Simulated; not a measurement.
## ZrSe2 (1T monolayer): the gap up the ladder of methods

What gap does each level of theory give for ZrSe2 (1T monolayer), and in what time?

Main program and level: unnamed code; density functionals, hybrids and G0W0, plane waves, PAW.

**1. Starting point**

The cell holds 3 atoms: 1 Zr and 2 Se. Its edges and angles: a = 3.711 Å, b = 3.711 Å, c = 29.500 Å, α = 90.0°, β = 90.0°, γ = 120.0°. Vacuum lies along c.

The structure was relaxed with PBEsol-D3(BJ). The runs that relaxed it are not among those shown. The Coulomb interaction is cut off across the vacuum.

The logs state that the PAW files were generated under PBE.

**2. PBEsol on the 6×6×1 mesh**

Levels along a band path and on the mesh show where this functional puts the band edges.

This step: DFT, PBEsol, plane waves, PAW; PAW set soft_1.

Input file input.yaml:

```yaml
crystal:
  lattice:
    - [3.7111983336, 0.0, 0.0]
    - [-1.8555991668, 3.2139920354, 0.0]
    - [0.0, 0.0, 29.5]
  atoms:
    - { symbol: Zr, position: [0.0, 0.0, 0.5] }
    - { symbol: Se, position: [0.3333333333, 0.6666666667, 0.55371567] }
    - { symbol: Se, position: [0.6666666667, 0.3333333333, 0.44628433] }
  periodic: [true, true, false]
kpoints:
  mp_grid: { grid: [6, 6, 1] }
  band_path:
    path:
      - [0, 0, 0]
      - [0.5, 0, 0]
      - [0.3333333333333, 0.3333333333333, 0]
      - [0, 0, 0]
    npoints: 10
hamiltonian:
  xc: pbesol
  pseudopotentials: { kind: paw, paw: { folder: soft_1 }, xc_functional: pbe }
scf:
  occupations: { method: fermi_dirac, width: 0.02 }
  n_extra_bands: 5
output:
  eigenvalues: true
  write_density: true
  write_potential: true
  elf: true
  volumetric_format: npy
```

Launch:

```console
> dft run input.yaml --threads 8 --pin off --max-ram 17510MiB --backend cpu --events-out ev --progress --plain --runs-dir out
```

Numbers of over 12 decimals in the logs are rounded to 6 here.

The log of the run:

```text
scf.n_extra_bands = 5 over 22 filled bands (N_el = 44.0): the run solves 27 bands
Engine: dft, aarch64-unknown-linux-gnu
Pseudopotentials: kind: paw
Pseudopotential: Zr, paw, valence charge 12, recommended cutoff 420 eV (normal), soft_1/Zr.paw
Pseudopotential: Se, paw, valence charge 16, recommended cutoff 420 eV (normal), soft_1/Se.paw
Functional definition: PBEsol
  exchange = pbesol_x
  correlation = pbesol_c
Crystal: 3 atoms, lattice volume = 351.869 Å³
Basis set: ecut = 420 eV, 6867 PW (Γ)
Bands: 27, of which v1, the nominal top of the filled ones, is band 22 counted from 1 (21 counted from 0)
Symmetry: 12 space group operations
Space group: P-3m1 (ITA 164), of the structure as read, at distance tolerance 7.1e-5 Å
k-points: 7 of 36
Non-local potential: Zr, projectors of the file, l = 0: 3, l = 1: 2, l = 2: 2, l = 3: 1
Non-local potential: Se, projectors of the file, l = 0: 2, l = 1: 2, l = 2: 3, l = 3: 1
PAW form: soft (Blöchl's): semilocal exchange-correlation on the pseudo side does not see the compensation charge
PAW frozen core: Zr, regenerated for the run's functional, and the local potential with it (the file was generated under x = pbe(κ = 0.804, μ = 0.219515), c = pbe(β = 0.066725))
PAW frozen core: Se, regenerated for the run's functional, and the local potential with it (the file was generated under x = pbe(κ = 0.804, μ = 0.219515), c = pbe(β = 0.066725))
PAW one-centre angular grid: Zr, 590 points (default); XC on 64 Gauss nodes
PAW one-centre angular grid: Se, 590 points (default); XC on 64 Gauss nodes
Initial density: superposition of atomic densities (neutral atoms: chi_scale 0, normalization atom)
Initial wavefunctions: pseudopotential atomic-orbital guess
Functional: x = pbesol(κ = 0.804, μ = 0.123457), c = pbesol(β = 0.046)
SCF iter   1: F=—  HF=-14981.542921 eV  |F-HF|=—  |Δ(HF+E_count)|=         —  Δρ=1.72e-2  dr2=1.60e0  ethr=3.10e-3  ⟨swp⟩=14.3  Hψ=1232  notcnv=0
preconditioner: auto → Resta (q_TF=auto, 1.929 Å⁻¹)  ε∞=1.9  [insulator: Δε(μ)=0.795 eV  Ē_g=8.465 eV  σ=0.020 eV  W_gap=1.00  n_scr=18 (ndim 8)  ℏωp=7.9 eV  f_vac=0.760  D(μ)=0.00/eV (n_scr^D=0)  ε∞_Penn≈1.9  vacuum switching on, ρ_ref=5.2e-3 e/Å³]
SCF iter   2: F=—  HF=-14981.059942 eV  |F-HF|=—  |Δ(HF+E_count)|=   4.83e-1  Δρ=6.85e-3  dr2=2.03e-1  ethr=3.10e-3  ⟨swp⟩=3.9  Hψ=409  notcnv=0  defer=6
SCF iter   3: F=—  HF=-14981.038912 eV  |F-HF|=—  |Δ(HF+E_count)|=   2.10e-2  Δρ=3.96e-3  dr2=1.12e-1  ethr=4.62e-4  ⟨swp⟩=3.6  Hψ=377  notcnv=0  defer=6
SCF iter   4: F=—  HF=-14981.023453 eV  |F-HF|=—  |Δ(HF+E_count)|=   1.55e-2  Δρ=1.64e-3  dr2=1.04e-2  ethr=2.54e-4  ⟨swp⟩=3.4  Hψ=292  notcnv=0  defer=6
SCF iter   5: F=—  HF=-14981.023325 eV  |F-HF|=—  |Δ(HF+E_count)|=   1.29e-4  Δρ=3.46e-4  dr2=3.52e-4  ethr=2.36e-5  ⟨swp⟩=3.3  Hψ=347  notcnv=0  defer=6
SCF iter   6: F=—  HF=-14981.023496 eV  |F-HF|=—  |Δ(HF+E_count)|=   1.72e-4  Δρ=1.18e-4  dr2=3.04e-5  ethr=7.99e-7  ⟨swp⟩=3.1  Hψ=394  notcnv=0  defer=6
SCF iter   7: F=—  HF=-14981.023511 eV  |F-HF|=—  |Δ(HF+E_count)|=   1.44e-5  Δρ=2.37e-5  dr2=3.59e-6  ethr=6.90e-8  ⟨swp⟩=2.9  Hψ=310  notcnv=0  defer=6
SCF iter   8: F=—  HF=-14981.023511 eV  |F-HF|=—  |Δ(HF+E_count)|=   1.01e-7  Δρ=9.32e-6  dr2=2.26e-7  ethr=8.16e-9  ⟨swp⟩=2.9  Hψ=273  notcnv=0  defer=6
SCF iter   9: F=-14981.023511 eV  HF=-14981.023511 eV  |F-HF|=1.38e-9  |Δ(HF+E_count)|=   7.23e-8  Δρ=2.16e-6  dr2=7.15e-9  ethr=2.27e-10  ⟨swp⟩=12.7  Hψ=684  notcnv=0
SCF 1 converged in 9 iterations: F = -14981.023511 eV  dr2 = 7.15e-9
[...]
NSCF: frozen V_eff on 31 k-points
WARN: The output density's exchange-correlation potential varies sharply where the density is thin. Do not read a vacuum level from v_tot or v_xc, or from such a field of the output density. On a cell that repeats whose density bears no net charge and no dipole along the vacuum's axis use v_es (v_loc + v_h of the components); under efield.dipole_correction with no amplitude use v_es + v_field, which holds any externa [...]
SCF converged after 9 iterations
Free energy (F): -14981.023511 eV
Harris-Foulkes:  -14981.023511 eV  (|F-HF|=1.38e-9)
Internal energy: -14981.023409 eV  (E = F + TS)
E sigma→0 (E₀):  -14981.023460 eV
Entropy (-TS):   -0.000102 eV (-0.034 meV/atom)
Fermi energy:    -5.341571 eV
--- Per-component energies (eV) ---
  E_band       = -1523.078001
  E_kinetic    = 538.670511
  E_local      = -90038.132825  (includes V_loc(G=0)·N_el)
  E_nonlocal   = -631.264129
  E_hartree    = 44722.434160
  E_xc         = -323.628644
  E_vxc        = -364.011356  (∫ρ·V_xc dr)
  E_paw        = -7081.915537  (= ΣΔE_a)
  E_vpaw       = -473.205454  (= ΣTr[D̂ρ^β])
  E_aug_tail   = -0.000769  (compensation charges beyond the density's cutoff)
  E_ewald      = 37830.631199
  E_core_change = 2.182625  (= ΣΔE_core)
  E_smearing   = -0.000102  (= −TS)
  E_closure    = -0.000000  (closes the sum)
  Σ components = -14981.023511   (vs F -14981.023511, Δ=0.00e0)
--- Band table (eV; the first three rows and the last of 7) ---
  k-point 0: bands = [... 18 lower, -8.0686, -6.8202, -5.4556, -5.4556, -4.4337, -4.4337, -3.9203, -0.9445, ... 1 higher]
  k-point 1: bands = [... 18 lower, -7.9491, -7.2053, -6.3376, -6.1916, -4.5154, -3.6166, -3.3779, -1.8471, ... 1 higher]
  k-point 2: bands = [... 18 lower, -8.4023, -7.9381, -6.7974, -6.5871, -5.0212, -2.9926, -2.7630, -1.1121, ... 1 higher]
  k-point 6: bands = [... 18 lower, -9.1310, -7.7740, -7.7740, -7.6357, -3.5866, -3.0686, -3.0686, -0.9549, ... 1 higher]
```

Wall time 2.1 s (8 threads of Arm Neoverse V1, shared host); peak memory 0.7 GiB; 14 s of CPU time.

In the SCF lines HF is the Harris–Foulkes energy and dr2 the Hartree energy of the density residual, in eV; the loop may stop once dr2 is under the threshold and the program's other checks hold. Hψ counts applications of the Hamiltonian.

This step gave:

```yaml
filled_bands: 22
gap: 0.2362 eV
valence_top_at: Γ
conduction_bottom_at: M
least_direct_gap: 1.022 eV
cell_height: 29.5 Å
thickness_between_outer_atoms: 3.169 Å
ionisation_potential_top_face: 5.456 eV
electron_affinity_top_face: 5.219 eV
```

Over mesh and path the gap is 0.236 eV, from k = Γ to k = (0.500, 0.000, 0.000). The least direct gap found is 1.022 eV, at k = Γ. The program's warnings for this run: xc potential rough in thin density.

**3. PBEsol+SOC on the 6×6×1 mesh**

This run has two-component orbitals with spin-orbit coupling.

This step: DFT, PBEsol with spin-orbit coupling, plane waves, PAW; PAW set soft_1.

Input file input.yaml:

```yaml
crystal:
  lattice:
    - [3.7111983336, 0.0, 0.0]
    - [-1.8555991668, 3.2139920354, 0.0]
    - [0.0, 0.0, 29.5]
  atoms:
    - { symbol: Zr, position: [0.0, 0.0, 0.5] }
    - { symbol: Se, position: [0.3333333333, 0.6666666667, 0.55371567] }
    - { symbol: Se, position: [0.6666666667, 0.3333333333, 0.44628433] }
  periodic: [true, true, false]
kpoints:
  mp_grid: { grid: [6, 6, 1] }
  band_path:
    path: [[0.0, 0.0, 0.0], [0.5, 0.0, 0.0], [0.3333333333, 0.3333333333, 0.0]]
    npoints: 1
hamiltonian:
  xc: pbesol
  pseudopotentials: { kind: paw_fr, paw: { folder: soft_1 }, xc_functional: pbe }
scf:
  occupations: { method: fermi_dirac, width: 0.02 }
  n_extra_bands: 10
magnetization:
  noncollinear: true
  spin_orbit: true
output:
  eigenvalues: true
```

The log of the run:

```text
[...]
non-collinear run that drives no moment, with spin-orbit: no starting moment large enough to seed its density (crystal.atoms[].spin), no starting occupations that ask for one, no magnetisation constraint and no magnetic field, so the semilocal B_xc is pinned to zero
Crystal: 3 atoms, lattice volume = 351.869 Å³
Basis set: ecut = 420 eV, 6867 PW (Γ)
Bands: 54, of which v1, the nominal top of the filled ones, is band 44 counted from 1 (43 counted from 0)
Symmetry: 12 space group operations + 12 with time reversal
[...]
k-points: 7 of 36
Projection manifold: j_resolved (fully-relativistic pseudo-atomic orbitals)
[...]
SCF iter   1: F=—  HF=-14982.699731 eV  |F-HF|=—  |Δ(HF+E_count)|=         —  Δρ=1.72e-2  dr2=1.60e0  dr2_m=0.00e0 (ungated)  ethr=3.10e-3  |M|=0.00e0 ∫|m|=0.00e0 μB  |m|>n=0.0e0 m-floor=0.0e0 τ_xc=0.0e0  β_m=0.30  ⟨swp⟩=14.4  Hψ=1242  notcnv=0
[...]
SCF converged after 9 iterations
Magnetization: |M| = 0.0000 μB,  M = (+0.0000, +0.0000, +0.0000) μB
Absolute magnetization: 0.0000 μB (∫|m|)
  site 0: m = (+0.0000, +0.0000, +0.0000) μB, |m| = 0.0000 μB  (R = 1.10 Å)
  site 1: m = (+0.0000, +0.0000, +0.0000) μB, |m| = 0.0000 μB  (R = 1.10 Å)
  site 2: m = (+0.0000, +0.0000, +0.0000) μB, |m| = 0.0000 μB  (R = 1.10 Å)
Free energy (F): -14982.177622 eV
[...]
Internal energy: -14982.176297 eV  (E = F + TS)
E sigma→0 (E₀):  -14982.176960 eV
Entropy (-TS):   -0.001325 eV (-0.442 meV/atom)
Fermi energy:    -5.267482 eV
[...]
--- Band table (eV; the first three rows and the last of 7) ---
  k-point 0: bands = [... 40 lower, -5.5947, -5.5947, -5.2965, -5.2965, -4.4334, -4.4334, -4.4237, -4.4237, ... 6 higher]
  k-point 1: bands = [... 40 lower, -6.3854, -6.3854, -6.1278, -6.1278, -4.5096, -4.5096, -3.6157, -3.6157, ... 6 higher]
  k-point 2: bands = [... 40 lower, -6.8535, -6.8535, -6.5334, -6.5334, -5.0151, -5.0151, -2.9910, -2.9910, ... 6 higher]
  k-point 6: bands = [... 40 lower, -7.7683, -7.7683, -7.6077, -7.6077, -3.5808, -3.5808, -3.1093, -3.1093, ... 6 higher]
```

Run time: 7.5 s. Hardware: 8 threads; peak memory 1.7 GiB.

Numbers from this step:

* gap: 0.08300 eV
* valence top at: Γ
* conduction bottom at: M
* least direct gap: 0.8632 eV
* cell height: 29.5 Å
* thickness between outer atoms: 3.169 Å
* ionisation potential (top face): 5.297 eV
* electron affinity (top face): 5.214 eV

Over mesh and listed points the gap is 0.083 eV, from k = Γ to k = (0.500, 0.000, 0.000). The least direct gap found is 0.863 eV, at k = Γ. A gap this narrow can be one between bands that have crossed; their order was not checked. It is no wider than five times the smearing of 0.02 eV. PBEsol+SOC against PBEsol: 0.083 − 0.236 = −0.153 eV, with the same mesh, set of files (read in its fully relativistic form for the spin-orbit run) and cutoff, and both edges at the same k points. The spin-orbit run sees mesh and listed points alone, so its gap is an upper bound: the coupling can move an edge off these points, and the change over the zone, its sign included where it is small, is not known. The order of the bands was not checked, so with a gap cut this far they may have crossed.

**4. HSE06 on the 6×6×1 mesh**

HSE06 mixes in a quarter of exact exchange at short range.

This step: DFT, HSE06, plane waves, PAW; PAW set soft_1.

input.yaml, the sections that differ from step 3:

```yaml
hamiltonian:
  xc: hse06
  pseudopotentials: { kind: paw, paw: { folder: soft_1 } }
scf:
  occupations: { method: fixed }
  n_extra_bands: 5
# crystal, kpoints, output: as in step 3
# magnetization: removed
```

The log of the run:

```text
[...]
davidson cushion auto → on  (no smearing: the cushion is to keep the highest requested band from converging to the state above it; pin scf.eigensolver.cushion to override)
Crystal: 3 atoms, lattice volume = 351.869 Å³
Basis set: ecut = 420 eV, 6867 PW (Γ)
Bands: 27, of which v1, the nominal top of the filled ones, is band 22 counted from 1 (21 counted from 0)
Symmetry: 12 space group operations
[...]
k-points: 7 of 36
[...]
k-point 0: bands = [... 18 lower, -8.8769, -7.4302, -5.9648, -5.9648, -4.1507, -4.1507, -3.5495, -0.6855, ... 1 higher]
  k-point 1: bands = [... 18 lower, -8.7558, -7.8080, -6.9308, -6.7068, -4.2455, -3.2933, -3.0050, -1.5470, ... 1 higher]
  k-point 2: bands = [... 18 lower, -9.1919, -8.7415, -7.4410, -7.2113, -4.8016, -2.5497, -2.2977, -0.7709, ... 1 higher]
  k-point 6: bands = [... 18 lower, -10.0128, -8.5356, -8.5356, -8.4112, -3.1787, -2.6413, -2.6413, -0.6031, ... 1 higher]
  the weakly bound empty levels are not read free of the cell's end (exact_exchange)
[key lines of the parts left out:]
Free energy (F): -15131.664740 eV
Fermi energy:    -5.964818 eV
```

The job ended after 40 s (8 threads; peak memory 5 GiB; 4.7 min of CPU time).

Numbers from this step:

```yaml
gap: 0.9343 eV
valence_top_at: Γ
conduction_bottom_at: M
least_direct_gap: 1.814 eV
ionisation_potential_top_face: 5.965 eV
electron_affinity_top_face: 5.031 eV
exact_exchange_fraction: 0.25
```

Over mesh and listed points the gap is 0.934 eV, from k = Γ to k = (0.500, 0.000, 0.000). The least direct gap found is 1.814 eV, at k = Γ. HSE06 against PBEsol: 0.934 − 0.236 = +0.698 eV. The runs also differ in occupations, so how much of this comes from the functional alone is not known.

**5. G0W0@PBEsol, 6×6×1 mesh, 518 empty bands, screening to 75 eV, PAW set soft_1 files**

G0W0 replaces the xc potential by a self-energy built once from the orbitals of the start. Levels are corrected in the window of bands that the input names, at points of the mesh.

This step: G0W0 on PBEsol, plane waves, PAW; PAW set soft_1.

Input file input.yaml:

```yaml
crystal:
  lattice:
    - [3.7111983336, 0.0, 0.0]
    - [-1.8555991668, 3.2139920354, 0.0]
    - [0.0, 0.0, 29.5]
  atoms:
    - { symbol: Zr, position: [0.0, 0.0, 0.5] }
    - { symbol: Se, position: [0.3333333333, 0.6666666667, 0.55371567] }
    - { symbol: Se, position: [0.6666666667, 0.3333333333, 0.44628433] }
  periodic: [true, true, false]
kpoints:
  mp_grid: { grid: [6, 6, 1] }
hamiltonian:
  xc: pbesol
  pseudopotentials: { kind: paw, paw: { folder: soft_1 }, xc_functional: pbe }
scf:
  occupations: { method: fixed }
  convergence: { dr2_threshold: 1.0e-10 }
gw:
  n_empty_bands: 518
  ecut_chi: 75.0
  qp_bands: [v2, c2]
  qp_kpoints: band_edges
  screening: { model: contour_deformation }
```

The log of the run:

```text
[...]
Crystal: 3 atoms, lattice volume = 351.869 Å³
Basis set: ecut = 420 eV, 6867 PW (Γ)
Bands: 27, of which v1, the nominal top of the filled ones, is band 22 counted from 1 (21 counted from 0)
Symmetry: 12 space group operations
[...]
k-points: 7 of 36
[...]
1    24     -3.6166   -11.2210    -4.8447   -16.6315  0.6570    -3.0189    -3.0508  root
[...]
5    21     -7.6796   -17.0745     2.1667   -14.6118  0.6468    -7.9825    -7.9756  root
     5    22     -7.1009   -17.2338     2.2149   -14.6672  0.6548    -7.4633    -7.4525  root
     5    23     -4.2918   -10.4961    -4.4131   -15.4209  0.6686    -3.7553    -3.7800  root
     5    24     -3.1161   -10.5177    -5.4013   -16.5164  0.6481    -2.4840    -2.5185  root
[key lines of the parts left out:]
SCF converged after 11 iterations
Free energy (F): -14981.023496 eV
Fermi energy:    -5.455421 eV
```

Elapsed: 2.5 min, on 8 threads; peak memory 5.3 GiB; 19 min of CPU time.

Numbers from this step:

```yaml
bands_summed: 540
plane_waves_in_the_screening_matrix: 539
g0w0_gap_over_the_corrected_points: 1.005 eV
k_of_the_valence_top: 0, 0, 0
k_of_the_conduction_bottom: 0, -0.5, 0
starting_gap_on_the_mesh: 0.2360 eV
z_at_the_valence_top: 0.6869
z_at_the_conduction_bottom: 0.6810
least_direct_g0w0_gap_over_the_corrected_points: 1.905 eV
```

Over 6 of 7 irreducible mesh points the G0W0 gap is 1.005 eV, from k = Γ to k = (0.000, -0.500, 0.000). The PBEsol gap of this run on the mesh is 0.236 eV. The two states that bound the G0W0 gap lie that far apart at the start, so the correction of the gap is 1.005 − 0.236 = +0.769 eV.

(Continued in part 2 of 2.)

[Paths, hosts, dates, memory and timing lines, banners, echoed tables and standing remarks are left out of the program output.]

[Logs are printed without paths, hosts, clocks, repeated set-up lines and the standing remarks that a program may print on its own settings, such as how far it seeks lower states.]

[Runs of the session that timed out or met a known fault of the program may be left out.]

[Cells called generated may have been cut or substituted from an entry of the Crystallography Open Database or the Materials Project.]

[Hosts, paths, dates, database ids (printed as entryN), source tags and the programs' standing remarks are cut or masked in the printed files.]
